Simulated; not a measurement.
# Stack of Bi2Te3 quintuple layer under bismuthene, shifted by a third of the diagonal in a perpendicular field, part 2 of 3

Wanted: the out-of-plane response of the stack of Bi2Te3 quintuple layer under bismuthene, shifted by a third of the diagonal. A positive field points along +c.

Plane-wave DFT, PBE-D3(BJ), built-in PAW (the session's first sound run).

So far. Step 2 (Relaxation): The lattice constant a goes from 4.390 to 4.344 Å.

## (3) Atoms held, field 0

A sawtooth potential applies the field, turning back in the middle of the vacuum. With the dipole correction the typed value is the field outside the slab. The induced dipole is small, so the SCF threshold is tight.

The cell differs from the one that the last finished run ended in (c 47.980 → 30.033 Å).

input.yaml

```yaml
crystal:
  lattice:
    - [4.344440175, 0.0, 0.0]
    - [-2.1722200875, 3.7623955568, 0.0]
    - [0.0, 0.0, 30.0334627097]
  atoms:
    - { symbol: Te, position: [0.3333333333, 0.6666666667, 0.2996657457] }
    - { symbol: Bi, position: [0.6666666667, 0.3333333333, 0.3576786016] }
    - { symbol: Te, position: [0.0, 0.0, 0.4260481806] }
    - { symbol: Bi, position: [0.3333333333, 0.6666666667, 0.4939355401] }
    - { symbol: Te, position: [0.6666666667, 0.3333333333, 0.5526700831] }
    - { symbol: Bi, position: [0.0, 0.0, 0.6427047431] }
    - { symbol: Bi, position: [0.6666666667, 0.3333333333, 0.7003342543] }
kpoints:
  mp_grid: { grid: [12, 12, 1] }
  band_path:
    path: [[0, 0, 0], [0.5, 0, 0], [0.33333333, 0.33333333, 0], [0, 0, 0]]
    npoints: 16
hamiltonian:
  xc: pbe
  dispersion: d3bj
scf:
  occupations: { method: fermi_dirac, width: 0.05 }
  convergence: { dr2_threshold: 1.0e-10 }
efield:
  axis: 3
  dipole_correction: true
  ramp_position: 0.97
  ramp_width: 0.06
  amplitude: 0
output:
  dos: { projected: true, e_range: [-6, 5] }
  bader: true
  write_potential: true
  write_density: true
  volumetric_format: npy
  elf: true
```

Command:

```console
> dft run input.yaml --threads 8 --pin off --max-ram 12288MiB --backend cpu --events-out ev --progress --plain --runs-dir out
```

Numbers of over 12 decimals in the logs are rounded to 6 here.

What it wrote:

```text
[...]
Crystal: 7 atoms, lattice volume = 490.912 Å³
Basis set: ecut = 420 eV, 9671 PW (Γ)
Bands: 65, of which v1, the nominal top of the filled ones, is band 54 counted from 1 (53 counted from 0)
Symmetry: 6 space group operations
[...]
k-points: 19 of 144 (time reversal used)
[...]
SCF iter   1: F=—  HF=-70529.700580 eV  |F-HF|=—  |Δ(HF+E_count)|=         —  Δρ=1.31e-3  dr2=8.56e-2  ethr=1.77e-3  p=0.018 e·Å  D=6.59e-3 V/Å  ΔV_dip=-0.20 eV  dr2_dipole=1.12e-3  V_vac-E_F(+/−)=4.11/4.30 eV  ⟨swp⟩=9.8  Hψ=5888  notcnv=0  defer=8
efield: sawtooth ramp at fractional position 0.9700 (set: `efield.ramp_position`, or a place that a band, a saddle search or an elastic batch's reference lends), width 0.0600; the density the first Hamiltonian is built on has a dipole p = 0.018 e·Å; the dipole correction subtracts the counter field D = 6.59e-3 V/Å, which shifts the + side's vacuum level by -0.20 eV against the − side's; the planar-averaged density in the ramp window peaks in size at 1.3e-5 e/Å³
[...]
SCF iter   2: F=—  HF=-70529.710477 eV  |F-HF|=—  |Δ(HF+E_count)|=   9.90e-3  Δρ=1.57e-3  dr2=2.58e-1  ethr=7.93e-5  p=0.008 e·Å  D=3.00e-3 V/Å  ΔV_dip=-0.09 eV  dr2_dipole=6.45e-2  V_vac-E_F(+/−)=4.27/4.36 eV  ⟨swp⟩=3.0  Hψ=1952  notcnv=0  defer=27
[...]
SCF iter  13: F=-70529.695647 eV  HF=-70529.695647 eV  |F-HF|=1.46e-10  |Δ(HF+E_count)|=  9.90e-10  Δρ=1.24e-7  dr2=8.56e-11  ethr=1.00e-12  p=0.028 e·Å  D=1.01e-2 V/Å  ΔV_dip=-0.30 eV  dr2_dipole=6.60e-12  V_vac-E_F(+/−)=4.09/4.39 eV  ⟨swp⟩=11.9  Hψ=4088  notcnv=0
SCF 1 converged in 13 iterations: F = -70529.695647 eV  dr2 = 8.56e-11
[...]
NSCF: frozen V_eff on 49 k-points
efield: sawtooth ramp at fractional position 0.9700 (kept from the solve that this one continues, or follows in the run), width 0.0600; the density the first Hamiltonian is built on has a dipole p = 0.028 e·Å; the dipole correction subtracts the counter field D = 1.01e-2 V/Å, which shifts the + side's vacuum level by -0.30 eV against the − side's; the planar-averaged density in the ramp window peaks in size at 2.1e-6 e/Å³
[...]
SCF converged after 13 iterations
Free energy (F): -70529.695647 eV
[...]
Internal energy: -70529.694783 eV  (E = F + TS)
E sigma→0 (E₀):  -70529.695215 eV
Entropy (-TS):   -0.000864 eV (-0.123 meV/atom)
Fermi energy:    2.561497 eV
Dipole field:    D = 0.010140 V/Å  (p = 0.027508 e·Å, saw-weighted, corrected)
Work function:   Φ+ = 4.0896 eV   Φ− = 4.3941 eV
Levels:          The Fermi level and band energies are counted from a zero that moves with the ramp; work functions are not
[...]
--- Band table (eV; the first three rows and the last of 19) ---
  k-point 0: bands = [... 50 lower, 1.2470, 2.0949, 2.3634, 2.3634, 2.6521, 3.1752, 3.1752, 3.7779, ... 7 higher]
  k-point 1: bands = [... 50 lower, 1.4287, 1.7050, 2.2328, 2.3535, 2.9368, 3.2687, 3.2752, 3.8045, ... 7 higher]
  k-point 2: bands = [... 50 lower, 1.2538, 1.5387, 1.9310, 2.1015, 3.1452, 3.4621, 3.4909, 4.1075, ... 7 higher]
  k-point 18: bands = [... 50 lower, 0.3900, 0.8480, 1.0204, 1.3364, 3.4336, 3.5109, 4.0311, 4.4703, ... 7 higher]
--- Bader charges: 7 sites ---
  site symbol  charge [e]  shift [e]
     0     Te     -0.4137     0.0000
     1     Bi      0.7207     0.0000
     2     Te     -0.6139     0.0000
     3     Bi      0.6860     0.0000
     4     Te     -0.4439     0.0000
     5     Bi      0.0799     0.0000
     6     Bi     -0.0151     0.0000
  estimated error of the sums over rays = 5.8e-4 e
```

Elapsed: 54 s, on 8 threads of Arm Neoverse N1, shared host; peak memory 2.3 GiB; 6.9 min of CPU time.

Reading the cycles: dr2 is the Hartree energy of the density residual (eV), the measure of convergence; HF is the Harris–Foulkes estimate of the energy, which meets the free energy F at convergence.

This step gave:

| Quantity | Value |
| --- | --- |
| energy at zero smearing | -70529.6952 eV |
| dipole along the normal | 0.02751 e·Å |
| gap along the path | 0.2344 eV |
| smallest direct gap along the path | 0.2887 eV |
| step between the vacuum levels | -0.3045 eV |
| ionisation energy, upper face | 4.233 eV |
| electron affinity, upper face | 3.999 eV |
| ionisation energy, lower face | 4.538 eV |
| gap, the smaller of path and mesh | 0.2344 eV |

Running mean over a fixed 2.6 Å (it still follows the layers) of the planar mean; the ramp of the sawtooth is left out. Table of electron's electrostatic potential energy less the Fermi level by z:

```tsv
z (Å)	electron's electrostatic potential energy less the Fermi level (eV)
4	4.39
5	4.39
6	4.34
7	3.52
8	1.84
9	-1.30
10	-5.29
11	-5.91
12	-3.25
13	-1.49
14	-4.79
15	-5.97
16	-4.07
17	-0.330
18	-1.85
19	-4.45
20	-8.05
21	-5.40
22	-1.85
23	2.98
24	4.00
25	4.08
26	4.09
```

The density of states has structure finer than the step of the table below, so its rows give means over 0.2 eV, whole bins alone (the curve runs from -6 to 2.08 eV). Peaks (eV: height): -1.64: 12.3, -1.42: 12.8, -1.29: 11.5, 0.89: 18.8, 1.11: 13.4, 1.22: 13.4, 1.88: 11.0.

The density of states by energy, zero at the Fermi level of the run, which the smearing sets inside the gap; means over each step:

```tsv
energy (eV)	density of states (states/eV a cell)
-5.6	0
-5.4	1.56
-5.2	2.34
-5.0	1.68
-4.8	1.93
-4.6	1.83
-4.4	3.74
-4.2	4.11
-4.0	5.90
-3.8	4.90
-3.6	5.30
-3.4	6.36
-3.2	4.72
-3.0	5.79
-2.8	5.69
-2.6	5.29
-2.4	7.09
-2.2	5.58
-2.0	5.05
-1.8	4.00
-1.6	9.32
-1.4	8.72
-1.2	8.59
-1.0	3.88
-0.8	2.21
-0.6	1.72
-0.4	1.22
-0.2	0.767
0.0	8.3e-4
0.2	0.112
0.4	0.773
0.6	3.78
0.8	7.69
1.0	8.23
1.2	8.94
1.4	1.23
1.6	2.80
1.8	6.54
```

Projected DOS per atom over height of the atomic layer and energy from the Fermi level. Layers: Te Bi Te Bi Te Bi Bi from below.

Ten even steps from '0' (0.00 states/eV) to '9' (2.27 states/eV), each cell a mean:
```
2422153
1201021
5607424
4718413
0101000
0000000
0000011
0000023
3030335
8191757
4051433
4132333
6232443
5323432
4332421
4443521
3333510
2333300
0122100
0122100
0011000
0000000
```
Columns: height of the atomic layer (Å) from 9 to 21.0 (not evenly spaced); rows upwards: energy from the Fermi level (eV) from -5.96 to 2.05.

The electronic bands at the labelled points (eV, zero at the Fermi level of the run, which the smearing sets inside the gap):

```tsv
point	band 51	band 52	band 53	band 54	band 55	band 56	band 57	band 58
Γ	-1.31	-0.47	-0.20	-0.20	0.09	0.61	0.61	1.22
halfway	-1.43	-1.17	-0.95	-0.77	0.48	1.04	1.09	1.65
M	-1.78	-1.61	-1.47	-1.38	0.45	0.95	1.15	1.65
halfway	-2.29	-1.49	-1.45	-1.34	0.86	1.05	1.23	1.92
K	-2.17	-1.71	-1.54	-1.23	0.87	0.95	1.47	1.91
halfway	-1.61	-1.44	-1.17	-0.71	0.78	1.13	1.25	1.82
Γ	-1.31	-0.47	-0.20	-0.20	0.09	0.61	0.61	1.22
```

ELF in the ca plane at fractional y = 0.333, with atoms of Bi and Te within 0.2 Å of it. It is the smooth field of the valence electrons, not physical close to the nuclei.

Values, 6 rows by 16 columns, each cell a mean:
```
0.00 0.00 0.00 0.00 0.00 0.06 0.25 0.35 0.37 0.39 0.29 0.29 0.13 0.35 0.55 0.58
0.00 0.00 0.00 0.00 0.00 0.01 0.04 0.18 0.31 0.29 0.28 0.05 0.05 0.42 0.24 0.30
0.00 0.00 0.00 0.00 0.00 0.01 0.06 0.20 0.34 0.33 0.27 0.07 0.06 0.41 0.32 0.37
0.00 0.00 0.00 0.00 0.01 0.11 0.38 0.45 0.36 0.34 0.33 0.40 0.18 0.32 0.56 0.57
0.00 0.00 0.00 0.00 0.03 0.30 0.65 0.62 0.36 0.15 0.55 0.61 0.33 0.31 0.23 0.15
0.00 0.00 0.00 0.00 0.02 0.26 0.62 0.62 0.35 0.18 0.51 0.58 0.31 0.31 0.32 0.26
```
Columns run along c (16.0 Å, from fractional 0.06 to 0.60 of the cell), rows up along a (4.3 Å). Atoms in or near the plane, at fractional coordinates: Bi at (0.36, 0.67), Te at (0.55, 0.67).

Electrostatic potential energy in the ca plane at fractional y = 0.333, with atoms of Bi and Te within 0.2 Å of it. With pseudopotentials it is smooth inside the atoms' cores, unlike the true potential.

Ten even steps from '0' (-34 eV) to '9' (7 eV), each cell a mean:
```
99999999999999999999998766789999999999887778
99999999999999999999986311368999999999744546
99999999999999999999974000037999999998559984
99999999999999999999972000027999999998479994
99999999999999999999984000048999999998559974
99999999999999999999987411478999999999854447
99999999999999999999998777789999999988887789
99999999999999999998889999999888998888899999
99999999999999999988889999999888888778899999
99999999999999999988889999999888888778899999
99999999999999999998889988999888998888899999
```
Columns run along c (16.0 Å, from fractional 0.06 to 0.60 of the cell; values clipped at the 3rd and 97th percentile), rows up along a (4.3 Å). Atoms in or near the plane, at fractional coordinates: Bi at (0.36, 0.67), Te at (0.55, 0.67).

Valence density in the ca plane at fractional y = 0.333, with atoms of Bi and Te within 0.2 Å of it. It is the smooth field of the valence electrons, not physical close to the nuclei.

Ten steps, logarithmic in the rise over the least value, from '0' (0 e/Å³) to '9' (15 e/Å³), each cell a mean:
```
00000000000000000001111222211111100111122221
00000000000000000000112455421100000011235542
00000000000000000000013677642100000011368874
00000000000000000000024788742100000012379984
00000000000000000000013677631100000011358874
00000000000000000000112355421100000011234432
00000000000000000001111222211111111111122221
00000000000000000011111111111111111111111110
00000000000000000112221100011222211221110000
00000000000000000112221100011222211221110000
00000000000000000011111111111111111111111110
```
Columns run along c (16.0 Å, from fractional 0.06 to 0.60 of the cell), rows up along a (4.3 Å). Atoms in or near the plane, at fractional coordinates: Bi at (0.36, 0.67), Te at (0.55, 0.67).

The gap is 0.23 eV, with the valence edge 4.23 eV and the conduction edge 4.00 eV under the upper vacuum level. Spin-orbit coupling, left out in this run, matters for the bands of elements this heavy.

## (4) Single point, field 0.05 V/Å

Changes to input.yaml since step 3:

```diff
@@ -29,6 +29,4 @@
   ramp_width: 0.06
-  amplitude: 0
+  amplitude: 0.05
 output:
-  dos: { projected: true, e_range: [-6, 5] }
-  bader: true
   write_potential: true
@@ -36,2 +34 @@
   volumetric_format: npy
-  elf: true
```

What it wrote:

```text
[...]
Crystal: 7 atoms, lattice volume = 490.912 Å³
Basis set: ecut = 420 eV, 9671 PW (Γ)
Bands: 65, of which v1, the nominal top of the filled ones, is band 54 counted from 1 (53 counted from 0)
Symmetry: 6 space group operations
[...]
k-points: 19 of 144 (time reversal used)
[...]
k-point 0: bands = [... 50 lower, 1.2460, 2.1104, 2.3729, 2.3729, 2.6539, 3.1750, 3.1750, 3.7828, ... 7 higher]
  k-point 1: bands = [... 50 lower, 1.4289, 1.7166, 2.2424, 2.3607, 2.9393, 3.2693, 3.2749, 3.8080, ... 7 higher]
  k-point 2: bands = [... 50 lower, 1.2533, 1.5417, 1.9404, 2.1098, 3.1448, 3.4666, 3.4905, 4.1149, ... 7 higher]
  k-point 18: bands = [... 50 lower, 0.3955, 0.8531, 1.0191, 1.3397, 3.4333, 3.5175, 4.0316, 4.4726, ... 7 higher]
[key lines of the parts left out:]
SCF converged after 17 iterations
Free energy (F): -70529.698665 eV
Fermi energy:    2.566629 eV
Dipole field:    D = 0.034361 V/Å  (p = 0.093219 e·Å, saw-weighted, corrected)
```

Run time: 51 s. Hardware: 8 threads; peak memory 2.1 GiB; 6.5 min of CPU time.

The dipole is 0.0932 e·Å, 0.0657 e·Å from its value without field, and the gap 0.228 eV.

## (5) Atoms held, field -0.05 V/Å

Changes to input.yaml since step 4:

```diff
@@ -29,3 +29,3 @@
   ramp_width: 0.06
-  amplitude: 0.05
+  amplitude: -0.05
 output:
```

What it wrote:

```text
[...]
Crystal: 7 atoms, lattice volume = 490.912 Å³
Basis set: ecut = 420 eV, 9671 PW (Γ)
Bands: 65, of which v1, the nominal top of the filled ones, is band 54 counted from 1 (53 counted from 0)
Symmetry: 6 space group operations
[...]
k-points: 19 of 144 (time reversal used)
[...]
k-point 0: bands = [... 50 lower, 1.2477, 2.0790, 2.3535, 2.3535, 2.6501, 3.1752, 3.1752, 3.7727, ... 7 higher]
  k-point 1: bands = [... 50 lower, 1.4280, 1.6933, 2.2228, 2.3459, 2.9340, 3.2679, 3.2753, 3.8006, ... 7 higher]
  k-point 2: bands = [... 50 lower, 1.2540, 1.5355, 1.9213, 2.0930, 3.1453, 3.4571, 3.4910, 4.0996, ... 7 higher]
  k-point 18: bands = [... 50 lower, 0.3842, 0.8427, 1.0213, 1.3329, 3.4337, 3.5039, 4.0304, 4.4677, ... 7 higher]
[key lines of the parts left out:]
SCF converged after 18 iterations
Free energy (F): -70529.695916 eV
Fermi energy:    2.556111 eV
Dipole field:    D = -0.014094 V/Å  (p = -0.038236 e·Å, saw-weighted, corrected)
```

Elapsed: 51 s, on 8 threads; peak memory 2.1 GiB; 6.5 min of CPU time.

The dipole is -0.0382 e·Å, -0.0657 e·Å from its value without field, and the gap 0.241 eV.

## (6) Atoms held, field 0.1 V/Å

Changes to input.yaml since step 5:

```diff
@@ -29,3 +29,3 @@
   ramp_width: 0.06
-  amplitude: -0.05
+  amplitude: 0.1
 output:
```

What it wrote:

```text
[...]
Crystal: 7 atoms, lattice volume = 490.912 Å³
Basis set: ecut = 420 eV, 9671 PW (Γ)
Bands: 65, of which v1, the nominal top of the filled ones, is band 54 counted from 1 (53 counted from 0)
Symmetry: 6 space group operations
[...]
k-points: 19 of 144 (time reversal used)
[...]
k-point 0: bands = [... 50 lower, 1.2448, 2.1254, 2.3820, 2.3820, 2.6556, 3.1746, 3.1746, 3.7872, ... 7 higher]
  k-point 1: bands = [... 50 lower, 1.4285, 1.7281, 2.2516, 2.3675, 2.9415, 3.2696, 3.2743, 3.8111, ... 7 higher]
  k-point 2: bands = [... 50 lower, 1.2526, 1.5446, 1.9494, 2.1177, 3.1440, 3.4707, 3.4899, 4.1219, ... 7 higher]
  k-point 18: bands = [... 50 lower, 0.4006, 0.8580, 1.0177, 1.3428, 3.4326, 3.5238, 4.0317, 4.4748, ... 7 higher]
[key lines of the parts left out:]
SCF converged after 16 iterations
Free energy (F): -70529.704970 eV
Fermi energy:    2.571514 eV
Dipole field:    D = 0.058586 V/Å  (p = 0.158941 e·Å, saw-weighted, corrected)
```

The job ended after 47 s (8 threads; peak memory 2.1 GiB).

The dipole is 0.159 e·Å, 0.131 e·Å from its value without field, and the gap 0.222 eV.

## (7) Single point, field 0.2 V/Å

Changes to input.yaml since step 6:

```diff
@@ -29,3 +29,3 @@
   ramp_width: 0.06
-  amplitude: 0.1
+  amplitude: 0.2
 output:
```

What it wrote:

```text
[...]
Crystal: 7 atoms, lattice volume = 490.912 Å³
Basis set: ecut = 420 eV, 9671 PW (Γ)
Bands: 65, of which v1, the nominal top of the filled ones, is band 54 counted from 1 (53 counted from 0)
Symmetry: 6 space group operations
[...]
k-points: 19 of 144 (time reversal used)
[...]
k-point 0: bands = [... 50 lower, 1.2417, 2.1538, 2.3993, 2.3993, 2.6585, 3.1729, 3.1729, 3.7950, ... 7 higher]
  k-point 1: bands = [... 50 lower, 1.4264, 1.7508, 2.2691, 2.3801, 2.9451, 3.2694, 3.2724, 3.8162, ... 7 higher]
  k-point 2: bands = [... 50 lower, 1.2503, 1.5496, 1.9664, 2.1328, 3.1416, 3.4777, 3.4878, 4.1349, ... 7 higher]
  k-point 18: bands = [... 50 lower, 0.4098, 0.8670, 1.0140, 1.3485, 3.4305, 3.5350, 4.0311, 4.4784, ... 7 higher]
[key lines of the parts left out:]
SCF converged after 17 iterations
Free energy (F): -70529.727434 eV
Fermi energy:    2.580550 eV
Dipole field:    D = 0.107021 V/Å  (p = 0.290342 e·Å, saw-weighted, corrected)
```

It took 49 s on 8 threads; peak memory 2.1 GiB.

The dipole is 0.290 e·Å, 0.263 e·Å from its value without field, and the gap 0.211 eV.

## (8) Single point, field 0.3 V/Å

Changes to input.yaml since step 7:

```diff
@@ -29,4 +29,6 @@
   ramp_width: 0.06
-  amplitude: 0.2
+  amplitude: 0.3
 output:
+  dos: { projected: true, e_range: [-6, 5] }
+  bader: true
   write_potential: true
@@ -34 +36,2 @@
   volumetric_format: npy
+  elf: true
```

What it wrote:

```text
[...]
Crystal: 7 atoms, lattice volume = 490.912 Å³
Basis set: ecut = 420 eV, 9671 PW (Γ)
Bands: 65, of which v1, the nominal top of the filled ones, is band 54 counted from 1 (53 counted from 0)
Symmetry: 6 space group operations
[...]
k-points: 19 of 144 (time reversal used)
[...]
k-point 18: bands = [... 50 lower, 0.4176, 0.8751, 1.0094, 1.3534, 3.4273, 3.5446, 4.0294, 4.4812, ... 7 higher]
--- Bader charges: 7 sites ---
  site symbol  charge [e]  shift [e]
     0     Te     -0.4407     0.0000
     1     Bi      0.7238     0.0000
     2     Te     -0.6134     0.0000
     3     Bi      0.6802     0.0000
     4     Te     -0.4356     0.0000
     5     Bi      0.0669     0.0000
     6     Bi      0.0189     0.0000
  estimated error of the sums over rays = 5.7e-4 e
[key lines of the parts left out:]
SCF converged after 16 iterations
Free energy (F): -70529.763039 eV
Fermi energy:    2.588650 eV
Dipole field:    D = 0.155462 V/Å  (p = 0.421762 e·Å, saw-weighted, corrected)
```

Run time: 58 s. Hardware: 8 threads; peak memory 2.3 GiB.

The dipole is 0.422 e·Å, 0.394 e·Å from its value without field, and the gap 0.200 eV.

## (9) Response, atoms held

This step: plane-wave DFT, PBE-D3(BJ), built-in PAW; response to a field along the normal, atoms held.

The dipoles give the slope, and the difference of two potentials shows where the field is screened.

This step gave:

```
equivalent conductor thickness p/(ε₀AE) : 14.55 Å
distance between the outer atoms        : 12.03 Å
```

Table of dipole of the cell by applied field:

```tsv
applied field (V/Å)	dipole of the cell (e·Å)
-0.050	-0.0382
0.000	0.0275
0.050	0.0932
0.100	0.159
0.200	0.290
0.300	0.422
```

Local field over the applied field, running mean. From the potentials at -0.05 and 0.05 V/Å; running mean over 2.5 Å. Local field over applied field against z:

z (Å), local field over applied field and a bar from the least value:
```
        5      0.993 ##############################
        6      0.948 #############################
        7      0.755 #######################
        8      0.417 #############
        9      0.116 ####
       10      0.017 #
       11      0.018 #
       12      0.023 #
       13      0.018 #
       14      0.022 #
       15      0.013 #
       16      0.009 #
       17      0.050 ##
       18      0.073 ###
       19      0.029 #
       20     -0.012 
       21      0.059 ##
       22      0.330 ##########
       23      0.675 #####################
       24      0.912 ############################
       25      0.983 ##############################
```

Electrons, planar mean, per unit field. Induced electron density against z:

```tsv
z (Å)	induced electron density (e/Å³ per V/Å)
5	3.3e-5
6	2.6e-4
7	0.00149
8	0.00310
9	8.4e-4
10	-9.5e-6
11	-1.5e-4
12	2.4e-4
13	-1.6e-4
14	-9.4e-5
15	3.8e-4
16	-1.1e-4
17	-5.1e-4
18	1.0e-4
19	7.0e-4
20	-1.6e-4
21	-5.7e-4
22	-0.00274
23	-0.00195
24	-4.6e-4
25	-8.3e-5
```

The smaller of the gaps on the path and on the k-mesh, counted as 0 under 0.03 eV. Table of gap by applied field:

```tsv
applied field (V/Å)	gap (eV)
-0.050	0.241
0.000	0.234
0.050	0.228
0.100	0.222
0.200	0.211
0.300	0.200
```

By hand: between -0.05 and 0.05 V/Å the dipole changes by 0.1315 e·Å, a slope of 1.315 e·Å²/V. A perfect conductor of thickness t has p = ε₀AEt, so t = 180.95 × 1.315 / 16.346 = 14.55 Å (e/ε₀ = 180.95 V·Å, A in Å²).

The induced dipole is that of a conductor 14.55 Å thick.

(Continued in part 3 of 3.)

[Logs are printed without paths, hosts, clocks, repeated set-up lines and the standing remarks that a program may print on its own settings, such as how far it seeks lower states.]

[Hosts, paths, dates, database ids (printed as entryN), source tags and the programs' standing remarks are cut or masked in the printed files.]

[Maps of the electrostatic potential energy from the program leave out the sawtooth potential of an applied field or a dipole correction, so their vacuum need not be flat; planar profiles and work functions include it.]

[The density of states shown here was stored with 400 of the rows of the run's finer table, so its peaks can read low, often by over a quarter, or be missed, and its means over a window can be off by a tenth or more.]
